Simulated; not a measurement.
# Electron–phonon scattering in SrPtAu in the AlB2 type

Question: is the lattice of SrPtAu in the AlB2 type stable, and if so, what are its coupling constant and resistivity?

Calculated with an electronic-structure code; DFT PBEsol, scalar-relativistic, plane waves, PAW; PAW set soft_1.

The structure was built from a prototype and need not be the compound's stable phase.

## 1. The structure

The structure is hexagonal, space group P-6m2 (No. 187). The conventional cell has a = 4.595 Å, b = 4.595 Å, c = 4.825 Å, α = 90.00°, β = 90.00°, γ = 120.00°. Sr has 6 Au at 3.59 Å and 6 Pt at 3.59 Å nearest. Nearest to Au lie 3 Pt at 2.65 Å and 6 Sr at 3.59 Å. Nearest to Pt lie 3 Au at 2.65 Å and 6 Sr at 3.59 Å. Farther neighbours are not listed.

## 2. Relaxing cell and atoms

The structure is brought to rest under this functional.

input.yaml

```yaml
crystal:
  lattice:
    - [4.59509, 0.0, 0.0]
    - [-2.29755, 3.97947, 0.0]
    - [0.0, 0.0, 4.82485]
  atoms:
    - { symbol: Sr, position: [0.0, 0.0, 0.0] }
    - { symbol: Au, position: [0.33333333, 0.66666667, 0.5] }
    - { symbol: Pt, position: [0.66666667, 0.33333333, 0.5] }
kpoints:
  mp_grid: { grid: [9, 9, 6] }
hamiltonian:
  xc: pbesol
  pseudopotentials: { kind: paw, paw: { folder: soft_1 }, xc_functional: pbe }
scf:
  occupations: { method: gaussian, width: 0.1 }
output:
  forces: true
  stress: true
  eigenvalues: true
relax:
  adjacent_minimum: "off"
  f_tol: 0.005
  max_steps: 80
  cell: { stress_tol: 0.05 }
```

Run with:

```
> dft run input.yaml --threads 4 --pin off --max-ram 12288MiB --backend cpu --events-out ev --progress --plain --runs-dir out
```

Numbers of over 12 decimals in the logs are rounded to 6 here.

Log:

```text
Engine: dft, x86_64-unknown-linux-gnu
Pseudopotentials: kind: paw
Pseudopotential: Sr, paw, valence charge 10, recommended cutoff 420 eV (normal), soft_1/Sr.paw
Pseudopotential: Au, paw, valence charge 19, recommended cutoff 420 eV (normal), soft_1/Au.paw
Pseudopotential: Pt, paw, valence charge 18, recommended cutoff 420 eV (normal), soft_1/Pt.paw
Functional definition: PBEsol
  exchange = pbesol_x
  correlation = pbesol_c
Crystal: 3 atoms, lattice volume = 88.227 Å³
Basis set: ecut = 420 eV, 1727 PW (Γ), exchange–correlation on 64×64×72 points (8 copies of the dense FFT grid, shifted against one another)
Bands: 29, of which v1, the nominal top of the filled ones, is band 24 counted from 1 (23 counted from 0)
Symmetry: 12 space group operations
Space group: P-6m2 (ITA 187), of the structure as read, at distance tolerance 4.5e-5 Å
k-points: 48 of 486 (time reversal used)
Non-local potential: Sr, projectors of the file, l = 0: 3, l = 1: 2, l = 2: 2
Non-local potential: Au, projectors of the file, l = 0: 3, l = 1: 2, l = 2: 2, l = 3: 1
Non-local potential: Pt, projectors of the file, l = 0: 3, l = 1: 2, l = 2: 2, l = 3: 1
PAW form: soft (Blöchl's): semilocal exchange-correlation on the pseudo side does not see the compensation charge
PAW frozen core: Sr, regenerated for the run's functional, and the local potential with it (the file was generated under x = pbe(κ = 0.804, μ = 0.219515), c = pbe(β = 0.066725))
PAW frozen core: Au, regenerated for the run's functional, and the local potential with it (the file was generated under x = pbe(κ = 0.804, μ = 0.219515), c = pbe(β = 0.066725))
PAW frozen core: Pt, regenerated for the run's functional, and the local potential with it (the file was generated under x = pbe(κ = 0.804, μ = 0.219515), c = pbe(β = 0.066725))
PAW one-centre angular grid: Sr, 110 points (default); XC on 64 Gauss nodes
PAW one-centre angular grid: Au, 590 points (default); XC on 64 Gauss nodes
PAW one-centre angular grid: Pt, 590 points (default); XC on 64 Gauss nodes
Initial density: superposition of atomic densities (chi_scale 0.1, normalization cell, long waves kept (reshape's long-wave potential 0.00 eV rms))
Initial wavefunctions: pseudopotential atomic-orbital guess
Functional: x = pbesol(κ = 0.804, μ = 0.123457), c = pbesol(β = 0.046)
SCF iter   1: F=—  HF=-28896.189298 eV  |F-HF|=—  |Δ(HF+E_count)|=         —  Δρ=1.87e-1  dr2=6.51e1  ethr=3.10e-3  ⟨swp⟩=8.0  Hψ=7523  notcnv=0
preconditioner: auto → Kerker (q_TF=auto, 2.456 Å⁻¹)  [metal: Δε(μ)=0.004 eV  Ē_g=3.853 eV  σ=0.100 eV  W_gap=0.02  n_scr=20 (ndim 8)  ℏωp=19.0 eV  f_vac=0.000  D(μ)=4.56/eV (n_scr^D=52)]
SCF iter   2: F=—  HF=-28890.518157 eV  |F-HF|=—  |Δ(HF+E_count)|=    5.67e0  Δρ=9.74e-2  dr2=1.88e1  ethr=3.10e-3  ⟨swp⟩=2.9  Hψ=3189  notcnv=0  defer=42
SCF iter   3: F=—  HF=-28888.052676 eV  |F-HF|=—  |Δ(HF+E_count)|=    2.47e0  Δρ=2.62e-2  dr2=1.40e0  ethr=3.10e-3  ⟨swp⟩=4.0  Hψ=2885  notcnv=0  defer=49
SCF iter   4: F=—  HF=-28887.728325 eV  |F-HF|=—  |Δ(HF+E_count)|=   3.24e-1  Δρ=9.57e-3  dr2=2.24e-1  ethr=2.97e-3  ⟨swp⟩=2.5  Hψ=2021  notcnv=0  defer=48
SCF iter   5: F=—  HF=-28887.683271 eV  |F-HF|=—  |Δ(HF+E_count)|=   4.51e-2  Δρ=4.19e-3  dr2=5.01e-2  ethr=4.76e-4  ⟨swp⟩=2.2  Hψ=1643  notcnv=0  defer=49
SCF iter   6: F=—  HF=-28887.671881 eV  |F-HF|=—  |Δ(HF+E_count)|=   1.14e-2  Δρ=1.12e-3  dr2=3.57e-3  ethr=1.07e-4  ⟨swp⟩=2.0  Hψ=1866  notcnv=0  defer=49
SCF iter   7: F=—  HF=-28887.671274 eV  |F-HF|=—  |Δ(HF+E_count)|=   6.07e-4  Δρ=3.38e-4  dr2=1.52e-4  ethr=7.60e-6  ⟨swp⟩=2.0  Hψ=1898  notcnv=0  defer=49
SCF iter   8: F=—  HF=-28887.671283 eV  |F-HF|=—  |Δ(HF+E_count)|=   8.88e-6  Δρ=1.04e-4  dr2=1.57e-5  ethr=3.23e-7  ⟨swp⟩=2.1  Hψ=2044  notcnv=0  defer=49
SCF iter   9: F=—  HF=-28887.671275 eV  |F-HF|=—  |Δ(HF+E_count)|=   7.60e-6  Δρ=4.29e-5  dr2=3.32e-6  ethr=3.35e-8  ⟨swp⟩=2.0  Hψ=2175  notcnv=0  defer=49
SCF iter  10: F=—  HF=-28887.671274 eV  |F-HF|=—  |Δ(HF+E_count)|=   5.46e-7  Δρ=1.24e-5  dr2=3.74e-7  ethr=7.06e-9  ⟨swp⟩=2.2  Hψ=2063  notcnv=0  defer=49
SCF iter  11: F=-28887.671274 eV  HF=-28887.671274 eV  |F-HF|=6.62e-9  |Δ(HF+E_count)|=   9.85e-8  Δρ=3.60e-6  dr2=2.41e-8  ethr=2.13e-10  ⟨swp⟩=12.8  Hψ=7372  notcnv=0
SCF 1 converged in 11 iterations: F = -28887.671274 eV  dr2 = 2.41e-8
  greatest PAW one-centre occupation: 1.000 electrons in one spin orbital (limit 2), on the Au atom at site 1 (counted from 0), in its partial waves of l = 0
relax step   1: F+E_penalty+E_count = -28887.67127437 eV  Δ(F+E_penalty+E_count) = +0.000e0 eV  max|allowed force component| = 7.016e-17 eV/Å  Δτ_max = 0.0000 Å  P = -8.024 GPa  Ω = 88.227 Å³  (11 SCF iters, dr2 threshold 1.00e-7 eV, accepted)
Crystal: 3 atoms, lattice volume = 79.012 Å³
Basis set: ecut = 420 eV, 1521 PW (Γ), exchange–correlation on 64×64×72 points (8 copies of the dense FFT grid, shifted against one another)
Initial density: handed on by an earlier stage of this run
Initial wavefunctions: those handed on with the density
iter 1 solved again at ethr=1.07e-3 eV; its pass at ethr=3.10e-3 eV (dr2=5.04e-1 eV) is discarded
SCF iter   1: F=—  HF=-28888.141253 eV  |F-HF|=—  |Δ(HF+E_count)|=         —  Δρ=1.68e-2  dr2=5.08e-1  ethr=1.07e-3  ⟨swp⟩=1.0  Hψ=7491  notcnv=0
preconditioner: auto → Kerker (q_TF=auto, 2.502 Å⁻¹)  [metal: Δε(μ)=0.125 eV  Ē_g=9.280 eV  σ=0.100 eV  W_gap=0.47  n_scr=20 (ndim 8)  ℏωp=22.5 eV  f_vac=0.000  D(μ)=1.67/eV (n_scr^D=8)]
SCF iter   2: F=—  HF=-28888.050953 eV  |F-HF|=—  |Δ(HF+E_count)|=   9.03e-2  Δρ=5.69e-3  dr2=5.88e-2  ethr=1.07e-3  ⟨swp⟩=2.4  Hψ=2079  notcnv=0
preconditioner: auto → Resta (q_TF=auto, 2.502 Å⁻¹)  ε∞=6.7  [insulator: Δε(μ)=0.152 eV  Ē_g=9.419 eV  σ=0.100 eV  W_gap=0.71  n_scr=20 (ndim 8)  ℏωp=22.5 eV  f_vac=0.000  D(μ)=0.96/eV (n_scr^D=2)  ε∞_Penn≈6.7]
SCF iter   3: F=—  HF=-28888.036548 eV  |F-HF|=—  |Δ(HF+E_count)|=   1.44e-2  Δρ=2.77e-3  dr2=1.54e-2  ethr=1.25e-4  ⟨swp⟩=1.2  Hψ=1621  notcnv=0
SCF iter   4: F=—  HF=-28888.030993 eV  |F-HF|=—  |Δ(HF+E_count)|=   5.55e-3  Δρ=6.32e-4  dr2=4.41e-4  ethr=3.27e-5  ⟨swp⟩=2.1  Hψ=2115  notcnv=0  defer=5
SCF iter   5: F=—  HF=-28888.030907 eV  |F-HF|=—  |Δ(HF+E_count)|=   8.58e-5  Δρ=1.50e-4  dr2=1.67e-5  ethr=9.39e-7  ⟨swp⟩=2.1  Hψ=2086  notcnv=0  defer=5
SCF iter   6: F=—  HF=-28888.030906 eV  |F-HF|=—  |Δ(HF+E_count)|=   1.39e-6  Δρ=3.09e-5  dr2=9.76e-7  ethr=3.55e-8  ⟨swp⟩=2.1  Hψ=2058  notcnv=0  defer=8
SCF iter   7: F=-28888.030906 eV  HF=-28888.030906 eV  |F-HF|=8.23e-8  |Δ(HF+E_count)|=   2.10e-7  Δρ=1.25e-5  dr2=1.67e-7  ethr=6.38e-10  ⟨swp⟩=10.1  Hψ=6664  notcnv=0
[...]
SCF iter   4: F=—  HF=-28888.155585 eV  |F-HF|=—  |Δ(HF+E_count)|=   6.57e-4  Δρ=3.12e-4  dr2=1.07e-4  ethr=4.26e-6  ⟨swp⟩=2.1  Hψ=1880  notcnv=0
SCF iter   5: F=—  HF=-28888.155564 eV  |F-HF|=—  |Δ(HF+E_count)|=   2.12e-5  Δρ=1.06e-4  dr2=9.28e-6  ethr=2.28e-7  ⟨swp⟩=2.2  Hψ=2002  notcnv=0
SCF iter   6: F=—  HF=-28888.155564 eV  |F-HF|=—  |Δ(HF+E_count)|=   2.04e-7  Δρ=2.52e-5  dr2=6.70e-7  ethr=1.98e-8  ⟨swp⟩=2.7  Hψ=2371  notcnv=0
SCF iter   7: F=-28888.155564 eV  HF=-28888.155564 eV  |F-HF|=2.54e-8  |Δ(HF+E_count)|=   1.06e-7  Δρ=8.60e-6  dr2=1.05e-7  ethr=6.38e-10  ⟨swp⟩=7.2  Hψ=6373  notcnv=0
SCF 3 converged in 7 iterations: F = -28888.155564 eV  dr2 = 1.05e-7
relax step   3: F+E_penalty+E_count = -28888.15556381 eV  Δ(F+E_penalty+E_count) = -1.247e-1 eV  max|allowed force component| = 1.018e-16 eV/Å  Δτ_max = 0.0000 Å  P = -0.492 GPa  Ω = 74.808 Å³  energy of the carried Pulay correction = +1.899e-3 eV  (7 SCF iters, dr2 threshold 3.00e-7 eV, accepted)
[...]
relax step   4: F+E_penalty+E_count = -28888.21722040 eV  Δ(F+E_penalty+E_count) = -6.166e-2 eV  max|allowed force component| = 1.712e-16 eV/Å  Δτ_max = 0.0000 Å  P = +0.313 GPa  Ω = 72.140 Å³  energy of the carried Pulay correction = +2.245e-3 eV  (8 SCF iters, dr2 threshold 3.00e-7 eV, accepted)
[...]
relax step   5: F+E_penalty+E_count = -28888.22580344 eV  Δ(F+E_penalty+E_count) = -8.583e-3 eV  max|allowed force component| = 8.789e-17 eV/Å  Δτ_max = 0.0000 Å  P = +0.126 GPa  Ω = 71.454 Å³  energy of the carried Pulay correction = +2.317e-3 eV  (6 SCF iters, dr2 threshold 3.00e-7 eV, accepted)
[...]
relax step   6: F+E_penalty+E_count = -28888.22661640 eV  Δ(F+E_penalty+E_count) = -8.130e-4 eV  max|allowed force component| = 1.141e-16 eV/Å  Δτ_max = 0.0000 Å  P = -0.003 GPa  Ω = 71.084 Å³  energy of the carried Pulay correction = +2.357e-3 eV  (6 SCF iters, dr2 threshold 2.48e-7 eV, accepted)
[...]
relax step   7: F+E_penalty+E_count = -28888.22677125 eV  Δ(F+E_penalty+E_count) = -1.548e-4 eV  max|allowed force component| = 2.621e-17 eV/Å  Δτ_max = 0.0000 Å  P = -0.002 GPa  Ω = 71.246 Å³  energy of the carried Pulay correction = +2.337e-3 eV  (6 SCF iters, dr2 threshold 6.56e-8 eV, accepted)
Basis set: ecut = 420 eV, 1387 PW (Γ), exchange–correlation on 64×64×54 points (8 copies of the dense FFT grid, shifted against one another)
Initial wavefunctions: pseudopotential atomic-orbital guess (no wavefunctions were taken with the density)
iter 1 solved again at ethr=1.94e-5 eV; its pass at ethr=3.10e-3 eV (dr2=9.11e-3 eV) is discarded
SCF iter   1: F=—  HF=-28888.224989 eV  |F-HF|=—  |Δ(HF+E_count)|=         —  Δρ=2.56e-4  dr2=7.76e-6  ethr=1.94e-5  ⟨swp⟩=2.4  Hψ=9252  notcnv=0
eigensolver tolerance schedule: the retry pair's looser diagonalisation over-reported the residual by 1172.21 of it (diagonalisation noise at an unbounded share of the residual, at the tolerance the schedule requests for it); recorded, not acted on — ethr = c·dr2/N_el stays at c = 1.0e-1
preconditioner: auto → Kerker (q_TF=auto, 2.546 Å⁻¹)  [metal: Δε(μ)=0.066 eV  Ē_g=9.740 eV  σ=0.100 eV  W_gap=0.35  n_scr=20 (ndim 8)  ℏωp=23.7 eV  f_vac=0.000  D(μ)=1.51/eV (n_scr^D=8)]
SCF iter   2: F=—  HF=-28888.225032 eV  |F-HF|=—  |Δ(HF+E_count)|=   4.31e-5  Δρ=1.31e-4  dr2=1.94e-6  ethr=1.65e-8  ⟨swp⟩=3.1  Hψ=3146  notcnv=0
SCF iter   3: F=—  HF=-28888.225047 eV  |F-HF|=—  |Δ(HF+E_count)|=   1.45e-5  Δρ=3.79e-5  dr2=1.55e-7  ethr=4.12e-9  ⟨swp⟩=2.1  Hψ=2421  notcnv=0
SCF iter   4: F=—  HF=-28888.225047 eV  |F-HF|=—  |Δ(HF+E_count)|=   2.72e-7  Δρ=3.60e-6  dr2=7.70e-9  ethr=3.31e-10  ⟨swp⟩=2.0  Hψ=2517  notcnv=0
SCF iter   5: F=—  HF=-28888.225047 eV  |F-HF|=—  |Δ(HF+E_count)|=  1.46e-10  Δρ=1.30e-6  dr2=1.21e-9  ethr=1.64e-11  ⟨swp⟩=2.0  Hψ=1974  notcnv=0
SCF iter   6: F=—  HF=-28888.225047 eV  |F-HF|=—  |Δ(HF+E_count)|=  3.64e-12  Δρ=5.54e-7  dr2=3.34e-10  ethr=2.58e-12  ⟨swp⟩=1.0  Hψ=1392  notcnv=0
SCF iter   7: F=—  HF=-28888.225047 eV  |F-HF|=—  |Δ(HF+E_count)|=  3.27e-11  Δρ=2.22e-7  dr2=9.18e-11  ethr=1.00e-12  ⟨swp⟩=1.6  Hψ=1421  notcnv=0
SCF iter   8: F=-28888.225047 eV  HF=-28888.225047 eV  |F-HF|=3.64e-12  |Δ(HF+E_count)|=  3.27e-11  Δρ=7.29e-8  dr2=9.91e-12  ethr=1.00e-12  ⟨swp⟩=7.0  Hψ=6675  notcnv=0
SCF 8 converged in 8 iterations: F = -28888.225047 eV  dr2 = 9.91e-12
relax step   8: F+E_penalty+E_count = -28888.22504720 eV  Δ(F+E_penalty+E_count) = +1.724e-3 eV  max|allowed force component| = 3.701e-17 eV/Å  Δτ_max = 0.0000 Å  P = -0.008 GPa  Ω = 71.246 Å³  stress off target by 4.10e-2 GPa  SCF on the basis re-selected at this cell (its energy is not comparable with the rows above)  (8 SCF iters)
basis re-selected at this cell: Δ(F+E_penalty+E_count) = +1.724e-3 eV, ΔP = -0.006 GPa vs the last step (what re-selecting the basis moved, of the pressure what is left beyond the Pulay correction that the steps carried, after the strain that the cell walked since its last selection, with what the two solves' SCF thresholds leave and, on support functions, any second-order correction that the steps lacked; it is no measure of the basis error at this ecutwfc). The dense FFT grid was sized anew with the basis: this SCF ran on 32×32×27 points, the steps before it on 32×32×36, so part of this shift can come from that change (see relax.cell in the input reference). [rest of the remark cut]
SCF converged after 8 iterations
Free energy (F): -28888.225047 eV
Harris-Foulkes:  -28888.225047 eV  (|F-HF|=3.64e-12)
Internal energy: -28888.217514 eV  (E = F + TS)
E sigma→0 (E₀):  -28888.221281 eV
Entropy (-TS):   -0.007533 eV (-2.511 meV/atom)
Fermi energy:    13.246124 eV
--- Per-component energies (eV) ---
  E_band       = -684.890173
  E_kinetic    = 1411.816404
  E_local      = -5471.075057  (includes V_loc(G=0)·N_el)
  E_nonlocal   = 542.681357
  E_hartree    = 2141.745796
  E_xc         = -619.314313
  E_vxc        = -687.824528  (∫ρ·V_xc dr)
  E_paw        = -21577.207514  (= ΣΔE_a)
  E_vpaw       = -763.982697  (= ΣTr[D̂ρ^β])
  E_aug_tail   = 0.002651  (compensation charges beyond the density's cutoff)
  E_ewald      = -5317.597745
  E_core_change = 0.730906  (= ΣΔE_core)
  E_smearing   = -0.007533  (= −TS)
  E_closure    = 0.000000  (closes the sum)
  Σ components = -28888.225047   (vs F -28888.225047, Δ=0.00e0)
--- Forces (eV/Å), atoms counted from 1 ---
  atom   1  Sr     0.00000000    -0.00000000     0.00000000
  atom   2  Au    -0.00000000     0.00000000     0.00000000
  atom   3  Pt     0.00000000     0.00000000     0.00000000
  max |Σ_I F_I| component: 2.78e-17 eV/Å
--- Stress (GPa, compression-positive) ---
        0.008477       0.000000       0.000000
        0.000000       0.008477       0.000000
        0.000000       0.000000      -0.040953
  P = ⅓ Tr σ = -0.0080 GPa (-0.080 kbar)
--- Band table (eV; the first three rows and the last of 48) ---
  k-point 0: bands = [... 20 lower, 10.9073, 11.4396, 11.4396, 15.4438, 15.4438, 16.2629, 17.5677, 18.7483, ... 1 higher]
  k-point 1: bands = [... 20 lower, 11.0912, 11.4406, 11.4406, 15.4496, 15.9065, 15.9065, 17.2967, 18.8271, ... 1 higher]
  k-point 2: bands = [... 20 lower, 11.4320, 11.4320, 11.4662, 13.2317, 17.1147, 17.1147, 18.5149, 18.5149, ... 1 higher]
  k-point 47: bands = [... 20 lower, 11.7645, 11.7981, 12.0014, 12.8224, 14.4952, 14.6368, 14.7527, 19.2871, ... 1 higher]
--- Relaxed structure (7 steps of the walk, 7 accepted, 1 SCFs on fresh bases) ---
  F+E_penalty+E_count = -28888.22504720 eV   max|allowed force component| = 3.701e-17 eV/Å   (the final SCF, on the basis selected at the relaxed cell)
  cell:  # Å, volume = 71.2460 Å³
    - [4.543544, 2.8543671735946624e-6, 0.0]
    - [-2.271775, 3.934823, 0.0]
    - [0.0, 0.0, 3.985110]
  atoms:
    - { symbol: Sr, position: [0, 0, 0.0] }
    - { symbol: Au, position: [0.333333, 0.666667, 0.5] }
    - { symbol: Pt, position: [0.666667, 0.333333, 0.5] }
```

Elapsed: 30 s, on 4 threads of Intel Xeon Platinum 8488C (Sapphire Rapids), shared host; peak memory 0.59 GiB; 1.9 min of CPU time.

Relaxation path:

| step | energy less that of the first step (eV) | largest force component (eV/Å) | pressure (GPa) | volume (Å³) |
| --- | --- | --- | --- | --- |
| 1 | 0.0000 | 0.0000 | -8.02 | 88.23 |
| 2 | -0.3596 | 0.0000 | -2.81 | 79.01 |
| 3 | -0.4843 | 0.0000 | -0.49 | 74.81 |
| 4 | -0.5459 | 0.0000 | 0.31 | 72.14 |
| 5 | -0.5545 | 0.0000 | 0.13 | 71.45 |
| 6 | -0.5553 | 0.0000 | 0.00 | 71.08 |
| 7 | -0.5555 | 0.0000 | 0.00 | 71.25 |
| 8* | -0.5538 | 0.0000 | -0.01 | 71.25 |

Relaxation steps marked * repeat the geometry before them on a plane-wave basis chosen anew for their cell, so energy and pressure can jump there.

The run keeps the 12 symmetry operations that it works with, so distortions that break them were not tested.

| cell as run | before | after | change |
| --- | --- | --- | --- |
| a (Å) | 4.595 | 4.544 | -1.1 % |
| b (Å) | 4.595 | 4.544 | -1.1 % |
| c (Å) | 4.825 | 3.985 | -17.4 % |
| volume (Å³/atom) | 29.41 | 23.75 | -19.2 % |

Final coordinates:

```xyz
3
Lattice="4.5435 0.0000 0.0000 -2.2718 3.9348 0.0000 0.0000 0.0000 3.9851" Properties=species:S:1:pos:R:3 pbc="T T T"
Sr    0.0000    0.0000    0.0000
Au    0.0000    2.6232    1.9926
Pt    2.2718    1.3116    1.9926
```

Numbers from this step:

```
pressure          : -0.008000 GPa
volume per atom   : 23.75 Å³/atom
metallic on mesh  : yes
gap on the k-mesh : 0 eV
```

The largest force is now zero by symmetry and the largest stress component 0.041 GPa.

## 3. Relaxing cell and atoms

The cell moved far, so the relaxation is started again from the new cell to confirm it.

input.yaml, the sections that differ from step 2:

```yaml
crystal:
  lattice:
    - [4.5435443731, 2.8544e-06, 0.0]
    - [-2.2717746585, 3.9348234231, 0.0]
    - [0.0, 0.0, 3.9851095951]
  atoms:
    - { symbol: Sr, position: [0.0, 0.0, 0.0] }
    - { symbol: Au, position: [0.3333333333, 0.6666666667, 0.5] }
    - { symbol: Pt, position: [0.6666666667, 0.3333333333, 0.5] }
kpoints:
  mp_grid: { grid: [9, 9, 8] }
# hamiltonian, scf, output, relax: as in step 2
```

Log:

```text
[the first part of the log is left out]
  E_paw        = -21577.173299  (= ΣΔE_a)
  E_vpaw       = -763.930020  (= ΣTr[D̂ρ^β])
  E_aug_tail   = 0.002681  (compensation charges beyond the density's cutoff)
  E_ewald      = -5300.762738
  E_core_change = 0.730906  (= ΣΔE_core)
  E_smearing   = -0.008919  (= −TS)
  E_closure    = 0.000000  (closes the sum)
  Σ components = -28888.226528   (vs F -28888.226528, Δ=0.00e0)
[...]
--- Stress (GPa, compression-positive) ---
       -0.000070      -0.000000       0.000000
       -0.000000      -0.000070       0.000000
        0.000000       0.000000      -0.001139
  P = ⅓ Tr σ = -0.0004 GPa (-0.004 kbar)
--- Band table (eV; the first three rows and the last of 60) ---
[...]
--- Relaxed structure (4 steps of the walk, 4 accepted, 1 SCFs on fresh bases) ---
[...]
cell:  # Å, volume = 71.5410 Å³
    - [4.531526, 2.8468307937298546e-6, 0.0]
    - [-2.265766, 3.924415, 0.0]
    - [0.0, 0.0, 4.022865]
  atoms:
    - { symbol: Sr, position: [0, 0, 0.0] }
    - { symbol: Au, position: [0.333333, 0.666667, 0.5] }
    - { symbol: Pt, position: [0.666667, 0.333333, 0.5] }
```

The job ended after 19 s (4 threads; peak memory 0.56 GiB; 70 s of CPU time).

The steps of the relaxation:

| step | energy less that of the first step (eV) | largest force component (eV/Å) | pressure (GPa) | volume (Å³) |
| --- | --- | --- | --- | --- |
| 1 | 0.0000 | 0.0000 | -0.05 | 71.25 |
| 2 | -0.0008 | 0.0000 | 0.12 | 71.32 |
| 3 | -0.0009 | 0.0000 | -0.11 | 71.65 |
| 4 | -0.0009 | 0.0000 | 0.00 | 71.54 |
| 5 | -0.0009 | 0.0000 | 0.00 | 71.54 |

The log counts 1 steps on a newly chosen plane-wave basis, not all of them marked here; energy and pressure can jump at such steps.

| conventional cell, symmetrised | before | after | change |
| --- | --- | --- | --- |
| a (Å) | 4.544 | 4.532 | -0.3 % |
| b (Å) | 4.544 | 4.532 | -0.3 % |
| c (Å) | 3.985 | 4.023 | +0.9 % |
| volume (Å³/atom) | 23.75 | 23.85 | +0.4 % |

The relaxed structure:

```xyz
3
Lattice="4.5315 0.0000 0.0000 -2.2658 3.9244 0.0000 0.0000 0.0000 4.0229" Properties=species:S:1:pos:R:3 pbc="T T T"
Sr    0.0000    0.0000    0.0000
Au    0.0000    2.6163    2.0114
Pt    2.2658    1.3081    2.0114
```

Numbers from this step:

- pressure: -4.26e-4 GPa
- volume per atom: 23.85 Å³/atom

The largest force is now zero by symmetry and the largest stress component 0.0011 GPa.

[end of part 1 of 4]

[Logs are printed without paths, hosts, clocks, repeated set-up lines and the standing remarks that a program may print on its own settings, such as how far it seeks lower states.]

[Hosts, paths, dates, database ids (printed as entryN), source tags and the programs' standing remarks are cut or masked in the printed files.]
